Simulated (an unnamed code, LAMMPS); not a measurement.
# A ladder of settings on aqueous Rb+ and HSO4-, 2.0 mol of salt per kg of water at 360 K (182 atoms), part 2 of 3

Aim: see how far forces, energy, pressure and gap of aqueous Rb+ and HSO4-, 2.0 mol of salt per kg of water at 360 K (182 atoms) move when the settings change, and what each change costs. A setting counts as converged where the r.m.s. difference of forces stays under 1 % of the r.m.s. force.

unnamed code; Kohn-Sham DFT, PBE+D3(BJ), PAW (set soft_2), plane waves.

The cell: 64 O, 2 S, 114 H and 2 Rb. The network of contacts between molecules at the start is that of the classical potential that made the cell. The concentration wasn't checked against solubility and may exceed it. The density was typed from a rule of thumb and may lie off the real one at this temperature. Only the Γ point is sampled in the main run, in a cell whose shortest periodic width is 12 Å.

So far. Step 4 (Own harder PAW set (930 eV)): Forces differ from the reference by 12 meV/Å r.m.s., 1.9 % of their size; the pressure by -0.061 GPa and the gap by +0.0053 eV. It took 2.9 min and 12 cycles; the reference's time can't be set against it, since the two runs asked for unlike analyses.

## Step 5: K-mesh 2×2×2

A denser mesh tests the sampling of the Brillouin zone.

This step: Kohn-Sham DFT, PBE+D3(BJ), PAW (set soft_2), plane waves (unnamed code).

Input file input.yaml:

```yaml
crystal:
  lattice:
    - [12.26673, 0.0, 0.0]
    - [0.0, 12.26673, 0.0]
    - [0.0, 0.0, 12.26673]
  atoms:
    [... the 182 atom lines of step 3 ...]
kpoints:
  mp_grid: { grid: [2, 2, 2] }
hamiltonian:
  xc: pbe
  dispersion: d3bj
scf:
  occupations: { method: gaussian, width: 0.05 }
output:
  forces: true
  stress: true
  populations: true
  dos:
    method: { smearing: { sigma: 0.1 } }
    de: 0.1
    projected: { site_lists: { H: [H], O: [O], Rb: [Rb], S: [S] } }
  eigenvalues: true
```

Launch:

```console
dft run input.yaml --threads 4 --pin off --max-ram 15872MiB --backend cpu --events-out ev --progress --plain --runs-dir out
```

Numbers of over 12 decimals in the logs are rounded to 6 here.

Log:

```text
[...]
Crystal: 182 atoms, lattice volume = 1845.808 Å³
Basis set: ecut = 420 eV, 36137 PW (Γ), exchange–correlation on 180×180×180 points (8 copies of the dense FFT grid, shifted against one another)
Bands: 446, of which v1, the nominal top of the filled ones, is band 264 counted from 1 (263 counted from 0)
Symmetry: 1 space group operations
[...]
k-points: 8
[...]
SCF iter   1: F=—  HF=-46491.566946 eV  |F-HF|=—  |Δ(HF+E_count)|=         —  Δρ=3.27e-3  dr2=2.36e-1  ethr=1.77e-3  ⟨swp⟩=6.8  Hψ=16557  notcnv=0  defer=824
[...]
SCF iter   8: F=—  HF=-46491.418501 eV  |F-HF|=—  |Δ(HF+E_count)|=   1.34e-6  Δρ=8.52e-6  dr2=1.19e-6  ethr=5.87e-10  ⟨swp⟩=3.0  Hψ=4656  notcnv=0  defer=1417
SCF iter   9: F=-46491.418501 eV  HF=-46491.418501 eV  |F-HF|=1.56e-8  |Δ(HF+E_count)|=   8.86e-8  Δρ=1.88e-6  dr2=6.04e-8  ethr=1.89e-11  ⟨swp⟩=15.6  Hψ=25970  notcnv=0
SCF 1 converged in 9 iterations: F = -46491.418501 eV  dr2 = 6.04e-8
[...]
SCF converged after 9 iterations
Free energy (F): -46491.418501 eV
[...]
Internal energy: -46491.418501 eV  (E = F + TS)
E sigma→0 (E₀):  -46491.418501 eV
Fermi energy:    0.539954 eV
[...]
Σ components = -46491.418501   (vs F -46491.418501, Δ=0.00e0)
--- Forces (eV/Å), atoms counted from 1 ---
  atom   1  O     -1.47140626    -0.54243447     1.67622839
  atom   2  S      2.67004542    -1.81223859     0.26577986
  atom   3  O     -0.30087082     0.11735918    -0.44752044
  atom   4  O     -0.06625251     1.21309011     0.93942585
[...]
atom 182  Rb     0.39214054    -0.50910826    -0.25864647
  max |Σ_I F_I| component: 5.54e-5 eV/Å
--- Stress (GPa, compression-positive) ---
       -1.350618      -0.343514       0.495514
       -0.343514      -1.236737      -0.900191
        0.495514      -0.900191      -0.951161
  P = ⅓ Tr σ = -1.1795 GPa (-11.795 kbar)
--- Band table (eV; the first three rows and the last of 8) ---
[...]
--- Löwdin populations: 182 sites ---
  site symbol       q [e]
     0      O      6.6723
     1      S      3.5097
     2      O      6.6874
[...]
181     Rb      8.1446
  spilling = 0.011712 (of n_electrons = 528.000000)
```

The job ended after 6.4 min (4 threads of Arm Neoverse V1, shared host; peak memory 12 GiB; 25 min of CPU time).

The program notes that it cut back its work space to fit the memory limit.

Forces differ from the reference by 0.75 meV/Å r.m.s., 0.12 % of their size, well within a tolerance of 1 %; the energy by +0.052 meV/atom. It took 6.4 min and 9 cycles; the reference's time can't be set against it, since the two runs asked for unlike analyses.

## Step 6: Functional LDA (no dispersion)

LDA has no gradient correction and tends to overbind. Besides, the dispersion term is dropped.

This step: Kohn-Sham DFT, LDA, PAW (set soft_2), plane waves (unnamed code).

input.yaml, the sections that differ from step 5:

```yaml
kpoints:
  mp_grid: { grid: [1, 1, 1] }
hamiltonian:
  xc: lda
output:
  forces: true
  stress: true
  populations: intrinsic
  dos:
    method: { smearing: { sigma: 0.1 } }
    de: 0.1
    projected: { site_lists: { H: [H], O: [O], Rb: [Rb], S: [S] } }
  eigenvalues: true
# crystal, scf: as in step 5
```

Log:

```text
[...]
Crystal: 182 atoms, lattice volume = 1845.808 Å³
Basis set: ecut = 420 eV, 36137 PW (Γ)
Bands: 446, of which v1, the nominal top of the filled ones, is band 264 counted from 1 (263 counted from 0)
Symmetry: 1 space group operations
[...]
k-points: 1
[...]
SCF iter   1: F=—  HF=-45416.500764 eV  |F-HF|=—  |Δ(HF+E_count)|=         —  Δρ=8.18e-3  dr2=9.54e-1  ethr=1.77e-3  ⟨swp⟩=7.0  Hψ=2129  notcnv=0  defer=87
[...]
SCF iter   9: F=—  HF=-45416.154122 eV  |F-HF|=—  |Δ(HF+E_count)|=   3.22e-7  Δρ=2.55e-6  dr2=1.34e-7  ethr=4.42e-10  ⟨swp⟩=3.0  Hψ=577  notcnv=0  defer=175
SCF iter  10: F=-45416.154122 eV  HF=-45416.154122 eV  |F-HF|=1.32e-8  |Δ(HF+E_count)|=   1.31e-7  Δρ=1.79e-6  dr2=5.15e-8  ethr=1.89e-11  ⟨swp⟩=17.0  Hψ=2939  notcnv=0
SCF 1 converged in 10 iterations: F = -45416.154122 eV  dr2 = 5.15e-8
[...]
SCF converged after 10 iterations
Free energy (F): -45416.154122 eV
[...]
Internal energy: -45416.154122 eV  (E = F + TS)
E sigma→0 (E₀):  -45416.154122 eV
Fermi energy:    0.120766 eV
[...]
Σ components = -45416.154122   (vs F -45416.154122, Δ=0.00e0)
--- Forces (eV/Å), atoms counted from 1 ---
  atom   1  O     -2.06618077    -0.05890220     2.24665266
  atom   2  S      2.83821076    -1.96577690     0.29885155
  atom   3  O     -0.45780018    -0.27353163     0.02153409
  atom   4  O     -0.29009375     0.91011431     0.46675024
[...]
atom 182  Rb     0.30224554    -0.43299502    -0.25240520
  max |Σ_I F_I| component: 1.52e-4 eV/Å
--- Stress (GPa, compression-positive) ---
       -2.832285      -0.367407       0.404036
       -0.367407      -2.704183      -0.720030
        0.404036      -0.720030      -2.475676
  P = ⅓ Tr σ = -2.6707 GPa (-26.707 kbar)
--- Band table (eV) ---
[...]
--- intrinsic populations: 182 sites ---
  site symbol       q [e]
     0      O      6.7906
     1      S      3.5741
     2      O      6.8072
[...]
181     Rb      8.1552
  spilling = -0.000000 (of n_electrons = 528.000000)
```

Wall time 41 s (4 threads); peak memory 2.4 GiB.

Keys that differ from the reference: hamiltonian.dispersion removed and hamiltonian.xc = "lda".

Forces differ from the reference by 196 meV/Å r.m.s., 32 % of their size; the pressure by -1.5 GPa and the gap by -0.25 eV.

## Step 7: Cutoff 600 eV

The basis is enlarged, to see how much basis error the reference still holds. It goes from 420 to 600 eV.

This step: Kohn-Sham DFT, PBE+D3(BJ), PAW (set soft_2), plane waves (unnamed code).

input.yaml, the sections that differ from step 6:

```yaml
hamiltonian:
  xc: pbe
  dispersion: d3bj
output:
  forces: true
  stress: true
  populations: intrinsic
  dos:
    method: { smearing: { sigma: 0.15 } }
    de: 0.1
    projected: { site_lists: { H: [H], O: [O], Rb: [Rb], S: [S] } }
  eigenvalues: true
basis:
  ecutwfc: "600 eV"
# crystal, kpoints, scf: as in step 6
```

Log:

```text
[...]
Crystal: 182 atoms, lattice volume = 1845.808 Å³
Basis set: ecut = 600 eV, 61565 PW (Γ), exchange–correlation on 200×200×200 points (8 copies of the dense FFT grid, shifted against one another)
Bands: 446, of which v1, the nominal top of the filled ones, is band 264 counted from 1 (263 counted from 0)
Symmetry: 1 space group operations
[...]
k-points: 1
[...]
SCF iter   1: F=—  HF=-46492.418471 eV  |F-HF|=—  |Δ(HF+E_count)|=         —  Δρ=3.46e-3  dr2=2.41e-1  ethr=1.77e-3  ⟨swp⟩=7.0  Hψ=2116  notcnv=0  defer=89
[...]
SCF iter   8: F=—  HF=-46492.267182 eV  |F-HF|=—  |Δ(HF+E_count)|=   1.37e-6  Δρ=8.43e-6  dr2=1.16e-6  ethr=6.11e-10  ⟨swp⟩=3.0  Hψ=584  notcnv=0  defer=175
SCF iter   9: F=-46492.267182 eV  HF=-46492.267182 eV  |F-HF|=1.65e-8  |Δ(HF+E_count)|=   8.25e-8  Δρ=1.89e-6  dr2=6.13e-8  ethr=1.89e-11  ⟨swp⟩=15.0  Hψ=3181  notcnv=0
SCF 1 converged in 9 iterations: F = -46492.267182 eV  dr2 = 6.13e-8
[...]
SCF converged after 9 iterations
Free energy (F): -46492.267182 eV
[...]
Internal energy: -46492.267182 eV  (E = F + TS)
E sigma→0 (E₀):  -46492.267182 eV
Fermi energy:    0.539957 eV
[...]
Σ components = -46492.267182   (vs F -46492.267182, Δ=0.00e0)
--- Forces (eV/Å), atoms counted from 1 ---
  atom   1  O     -1.46244434    -0.53839824     1.65657053
  atom   2  S      2.66984477    -1.81247273     0.26648657
  atom   3  O     -0.30438547     0.11819613    -0.45061508
  atom   4  O     -0.06465162     1.21196368     0.94153993
[...]
atom 182  Rb     0.39184585    -0.50840168    -0.25835459
  max |Σ_I F_I| component: 5.69e-5 eV/Å
--- Stress (GPa, compression-positive) ---
       -1.402943      -0.341438       0.497903
       -0.341438      -1.284910      -0.903083
        0.497903      -0.903083      -1.003272
  P = ⅓ Tr σ = -1.2304 GPa (-12.304 kbar)
--- Band table (eV) ---
[...]
--- intrinsic populations: 182 sites ---
  site symbol       q [e]
     0      O      6.7950
     1      S      3.5589
     2      O      6.8181
[...]
181     Rb      8.1416
  spilling = -0.000000 (of n_electrons = 528.000000)
```

Wall time 62 s (4 threads); peak memory 3.9 GiB.

Forces differ from the reference by 8.4 meV/Å r.m.s., 1.4 % of their size, over a tolerance of 1 %; the energy by -4.6 meV/atom and the pressure by -0.054 GPa. This is the tighter run, so the reference isn't converged in this setting (nor is this run shown to be).

## Step 8: Functional PBEsol+D3(BJ)

PBEsol restores the gradient expansion of exchange for slowly varying densities and usually gives shorter bonds in solids than PBE. Besides, the parameters of the dispersion term change with the functional.

This step: Kohn-Sham DFT, PBEsol+D3(BJ), PAW (set soft_2), plane waves (unnamed code).

input.yaml, as its differences from that of step 7:

```diff
@@ -10,3 +10,3 @@
 hamiltonian:
-  xc: pbe
+  xc: pbesol
   dispersion: d3bj
@@ -23,3 +23 @@
   eigenvalues: true
-basis:
-  ecutwfc: "600 eV"
```

Log:

```text
[...]
Crystal: 182 atoms, lattice volume = 1845.808 Å³
Basis set: ecut = 420 eV, 36137 PW (Γ), exchange–correlation on 180×180×180 points (8 copies of the dense FFT grid, shifted against one another)
Bands: 446, of which v1, the nominal top of the filled ones, is band 264 counted from 1 (263 counted from 0)
Symmetry: 1 space group operations
[...]
k-points: 1
[...]
SCF iter   1: F=—  HF=-45910.626350 eV  |F-HF|=—  |Δ(HF+E_count)|=         —  Δρ=6.41e-3  dr2=5.86e-1  ethr=1.77e-3  ⟨swp⟩=7.0  Hψ=2136  notcnv=0  defer=87
[...]
SCF iter   9: F=—  HF=-45910.415401 eV  |F-HF|=—  |Δ(HF+E_count)|=   1.45e-6  Δρ=3.35e-6  dr2=1.95e-7  ethr=1.79e-10  ⟨swp⟩=3.0  Hψ=535  notcnv=0  defer=175
SCF iter  10: F=-45910.415401 eV  HF=-45910.415401 eV  |F-HF|=6.25e-9  |Δ(HF+E_count)|=   1.30e-7  Δρ=1.56e-6  dr2=4.23e-8  ethr=1.89e-11  ⟨swp⟩=16.0  Hψ=2982  notcnv=0
SCF 1 converged in 10 iterations: F = -45910.415401 eV  dr2 = 4.23e-8
[...]
SCF converged after 10 iterations
Free energy (F): -45910.415401 eV
[...]
Internal energy: -45910.415401 eV  (E = F + TS)
E sigma→0 (E₀):  -45910.415401 eV
Fermi energy:    0.494789 eV
[...]
Σ components = -45910.415401   (vs F -45910.415401, Δ=0.00e0)
--- Forces (eV/Å), atoms counted from 1 ---
  atom   1  O     -1.76478384    -0.33217969     1.99402781
  atom   2  S      2.78410034    -1.92304995     0.24386388
  atom   3  O     -0.37771238    -0.00791697    -0.27876914
  atom   4  O     -0.13619841     1.08913842     0.78309954
[...]
atom 182  Rb     0.34738285    -0.46028861    -0.25598871
  max |Σ_I F_I| component: 8.74e-5 eV/Å
--- Stress (GPa, compression-positive) ---
       -1.883199      -0.354272       0.464077
       -0.354272      -1.752456      -0.823044
        0.464077      -0.823044      -1.504719
  P = ⅓ Tr σ = -1.7135 GPa (-17.135 kbar)
--- Band table (eV) ---
[...]
--- intrinsic populations: 182 sites ---
  site symbol       q [e]
     0      O      6.7918
     1      S      3.5714
     2      O      6.8119
[...]
181     Rb      8.1456
  spilling = -0.000000 (of n_electrons = 528.000000)
```

Wall time 39 s (4 threads); peak memory 2.6 GiB.

Forces differ from the reference by 110 meV/Å r.m.s., 18 % of their size; the pressure by -0.54 GPa and the gap by -0.013 eV.

## Step 9: Cutoff 200 eV

A lower cutoff means fewer plane waves; the question is what that does to the forces. It goes from 420 to 200 eV.

This step: Kohn-Sham DFT, PBE+D3(BJ), PAW (set soft_2), plane waves (unnamed code).

input.yaml, the sections that differ from step 8:

```yaml
hamiltonian:
  xc: pbe
  dispersion: d3bj
output:
  forces: true
  stress: true
  populations: true
  dos:
    method: { smearing: { sigma: 0.1 } }
    de: 0.1
    projected: { site_lists: { H: [H], O: [O], Rb: [Rb], S: [S] } }
  eigenvalues: true
basis:
  ecutwfc: "200 eV"
# crystal, kpoints, scf: as in step 8
```

Log:

```text
Warning: basis.ecutwfc = 200 eV is below the records' recommended 420 eV, and the density's cutoff is lower with it unless basis.ecutrho_ratio is high enough to keep the records' density cutoff: compare with a run at a higher cutoff
[...]
Crystal: 182 atoms, lattice volume = 1845.808 Å³
Basis set: ecut = 200 eV, 11837 PW (Γ), exchange–correlation on 120×120×120 points (8 copies of the dense FFT grid, shifted against one another)
Bands: 446, of which v1, the nominal top of the filled ones, is band 264 counted from 1 (263 counted from 0)
Symmetry: 1 space group operations
[...]
k-points: 1
[...]
SCF iter   1: F=—  HF=-46088.644873 eV  |F-HF|=—  |Δ(HF+E_count)|=         —  Δρ=1.14e-1  dr2=9.33e1  ethr=1.77e-3  ⟨swp⟩=6.0  Hψ=2095  notcnv=0  defer=85
[...]
SCF iter  11: F=-46056.245907 eV  HF=-46056.245907 eV  |F-HF|=6.55e-10  |Δ(HF+E_count)|=   9.10e-9  Δρ=6.69e-7  dr2=6.16e-9  ethr=1.89e-11  ⟨swp⟩=5.0  Hψ=1365  notcnv=0
SCF 1 converged in 11 iterations: F = -46056.245907 eV  dr2 = 6.16e-9
[...]
SCF converged after 11 iterations
Free energy (F): -46056.245907 eV
[...]
Internal energy: -46056.245907 eV  (E = F + TS)
E sigma→0 (E₀):  -46056.245907 eV
Fermi energy:    0.439702 eV
[...]
--- Forces (eV/Å), atoms counted from 1 ---
  atom   1  O     -1.02156959    -0.47675190     0.97848851
  atom   2  S      1.81435296    -0.70654923     0.70537234
  atom   3  O      0.12939326    -0.45503601     0.24063235
  atom   4  O     -0.68353329     0.75527047    -0.34386766
  atom   5  O      0.12530156     1.10602700    -0.92005410
  atom   6  H      1.14454387     0.21655376    -1.44034964
  atom   7  O      0.12904550     0.23796367     0.40974124
  atom   8  S     -0.67807637    -0.76675932     0.00302335
  atom   9  O     -1.61841526    -0.33813726    -0.53708604
  atom  10  O      0.17328684     0.09550885    -0.24768327
  atom  11  O      0.90681966     0.90708511     1.31261350
  atom  12  H      0.10837161    -0.41826762     0.47440365
  atom  13  O     -0.42772352     1.66154073     0.24309015
  atom  14  H      0.91015058    -0.31930245     0.64229735
[...]
atom 181  Rb     0.32847662     0.24397642    -0.30145810
  atom 182  Rb     0.38406340    -0.53170787    -0.30686208
  max |Σ_I F_I| component: 1.31e-3 eV/Å
--- Stress (GPa, compression-positive) ---
       -4.525356      -0.357802       0.557627
       -0.357802      -4.152962      -1.022783
        0.557627      -1.022783      -4.018848
  P = ⅓ Tr σ = -4.2324 GPa (-42.324 kbar)
--- Band table (eV) ---
[...]
--- Löwdin populations: 182 sites ---
  site symbol       q [e]
     0      O      6.7076
     1      S      3.4888
     2      O      6.7234
[...]
181     Rb      8.1317
  spilling = 0.010485 (of n_electrons = 528.000000)
```

Elapsed: 19 s, on 4 threads; peak memory 1.1 GiB.

The program notes that the cutoff lies under the one recommended for these potentials.

Forces differ from the reference by 586 meV/Å r.m.s., 95 % of their size, far over a tolerance of 1 %; the energy by +2391 meV/atom, the pressure by -3.1 GPa and the gap by -0.41 eV. The setting is coarser than the default on purpose.

## Step 10: Other settings

This functional strengthens the gradient correction of exchange, which tends to weaken binding against PBE. Changed here: hamiltonian.pseudopotentials.accuracy = "standard", hamiltonian.pseudopotentials.kind = "nc", hamiltonian.xc = "revpbe", scf.occupations.method = "tetrahedron_uncorrected" and scf.occupations.width removed.

This step: Kohn-Sham DFT, revPBE+D3(BJ), norm-conserving pseudopotentials, plane waves (unnamed code).

input.yaml, the sections that differ from step 9:

```yaml
hamiltonian:
  xc: revpbe
  dispersion: d3bj
  pseudopotentials: { kind: nc, accuracy: standard }
scf:
  occupations: { method: tetrahedron_uncorrected }
output:
  forces: true
  stress: true
  populations: true
  dos:
    method: { smearing: { sigma: 0.08 } }
    de: 0.1
    projected: { site_lists: { H: [H], O: [O], Rb: [Rb], S: [S] } }
  eigenvalues: true
# crystal, kpoints: as in step 9
# basis: removed
```

Log:

```text
Warning: scf.occupations.method: one k-point leaves the tetrahedra no width, so the bands are filled by fermi_dirac at 0.0002 eV. In a gap the Fermi level, from which typed energy windows count, stands in the middle, and a product that sums over its own mesh keeps the tetrahedra and counts from the valence top. [...]
[...]
Crystal: 182 atoms, lattice volume = 1845.808 Å³
Basis set: ecut = 1142.878222 eV, 161931 PW (Γ), exchange–correlation on 288×288×288 points (8 copies of the dense FFT grid, shifted against one another)
Bands: 446, of which v1, the nominal top of the filled ones, is band 264 counted from 1 (263 counted from 0)
Symmetry: 1 space group operations
[...]
k-points: 1
[...]
SCF iter   1: F=—  HF=-32832.704103 eV  |F-HF|=—  |Δ(HF+E_count)|=         —  Δρ=1.17e-1  dr2=2.23e2  ethr=3.10e-3  ⟨swp⟩=8.0  Hψ=2803  notcnv=0  defer=22
[...]
SCF iter  10: F=—  HF=-32765.051186 eV  |F-HF|=—  |Δ(HF+E_count)|=   5.46e-6  Δρ=7.35e-6  dr2=8.26e-7  ethr=7.02e-10  ⟨swp⟩=4.0  Hψ=553  notcnv=0  defer=175
SCF iter  11: F=-32765.051187 eV  HF=-32765.051187 eV  |F-HF|=2.00e-8  |Δ(HF+E_count)|=   3.84e-7  Δρ=2.30e-6  dr2=7.89e-8  ethr=1.89e-11  ⟨swp⟩=21.0  Hψ=4392  notcnv=0
SCF 1 converged in 11 iterations: F = -32765.051187 eV  dr2 = 7.89e-8
SCF converged after 11 iterations
Free energy (F): -32765.051187 eV
[...]
Internal energy: -32765.051187 eV  (E = F + TS)
E sigma→0 (E₀):  -32765.051187 eV
Fermi energy:    0.772855 eV
[...]
Σ components = -32765.051187   (vs F -32765.051187, Δ=0.00e0)
--- Forces (eV/Å), atoms counted from 1 ---
  atom   1  O     -1.40073541    -0.39699704     1.40574966
  atom   2  S      2.64026248    -1.76792988     0.36005068
  atom   3  O     -0.29520571    -0.07500295    -0.27876029
  atom   4  O     -0.22940921     1.15957148     0.71541568
[...]
atom 182  Rb     0.41936799    -0.53610528    -0.25546133
  max |Σ_I F_I| component: 6.44e-5 eV/Å
--- Stress (GPa, compression-positive) ---
       -2.003155      -0.332150       0.508103
       -0.332150      -1.880914      -0.967128
        0.508103      -0.967128      -1.563189
  P = ⅓ Tr σ = -1.8158 GPa (-18.158 kbar)
--- Band table (eV) ---
[...]
--- Löwdin populations: 182 sites ---
  site symbol       q [e]
     0      O      6.6715
     1      S      3.4944
     2      O      6.6965
[...]
181     Rb      8.1395
  spilling = 0.012153 (of n_electrons = 528.000000)
```

It took 2.8 min on 4 threads; peak memory 8.6 GiB.

Notices of the run: tetrahedra set aside.

The program set the tetrahedra aside and kept another filling, so they aren't tested. Forces differ from the reference by 172 meV/Å r.m.s., 28 % of their size; the pressure by -0.64 GPa and the gap by +0.21 eV. It took 2.8 min and 11 cycles; the reference's time can't be set against it, since the two runs asked for unlike analyses.

## Step 11: All settings compared

Differences are against the plane-wave reference (Kohn-Sham DFT, PBE+D3(BJ), PAW (set soft_2), plane waves), whose r.m.s. force component is 0.620 eV/Å. Energies are set beside the reference only for runs with its functional, potentials and electron count. The program adds a Pulay correction for the finite basis to its stress, so pressure follows the cutoff otherwise than in a code without one. Times are for 4 threads of Arm Neoverse V1, shared host. The reference's time includes grids, which some other runs skip.

```csv
run,"Δ force, r.m.s. (meV/Å)",share of r.m.s. force (%),Δ energy (meV/atom),Δ pressure (GPa),Δ gap (eV),cycles,time,host memory (GiB)
reference,-,-,-,-,-,9,49 s,2.6
own harder PAW set (930 eV),11.8,1.90,-,-0.0606,0.0053,12,2.9 min,8.1
k-mesh 2×2×2,0.747,0.120,0.0521,-0.0033,0.001,9,6.4 min,12
functional LDA (no dispersion),196,31.6,-,-1.49,-0.251,10,41 s,2.4
cutoff 600 eV,8.38,1.35,-4.61,-0.0542,6.0e-4,9,62 s,3.9
functional PBEsol+D3(BJ),110,17.7,-,-0.537,-0.0129,10,39 s,2.6
cutoff 200 eV,586,94.6,2391,-3.06,-0.409,11,19 s,1.1
"hamiltonian.pseudopotentials.accuracy = "standard", hamiltonian.pseudopotentials.kind = "nc", hamiltonian.xc = "revpbe", scf.occupations.method = "tetrahedron_uncorrected" and scf.occupations.width removed",172,27.7,-,-0.640,0.215,11,2.8 min,8.6
```

(Continued in part 3 of 3.)

[Logs are printed without paths, hosts, clocks, repeated set-up lines and the standing remarks that a program may print on its own settings, such as how far it seeks lower states.]

[Hosts, paths, dates, database ids (printed as entryN), source tags and the programs' standing remarks are cut or masked in the printed files.]
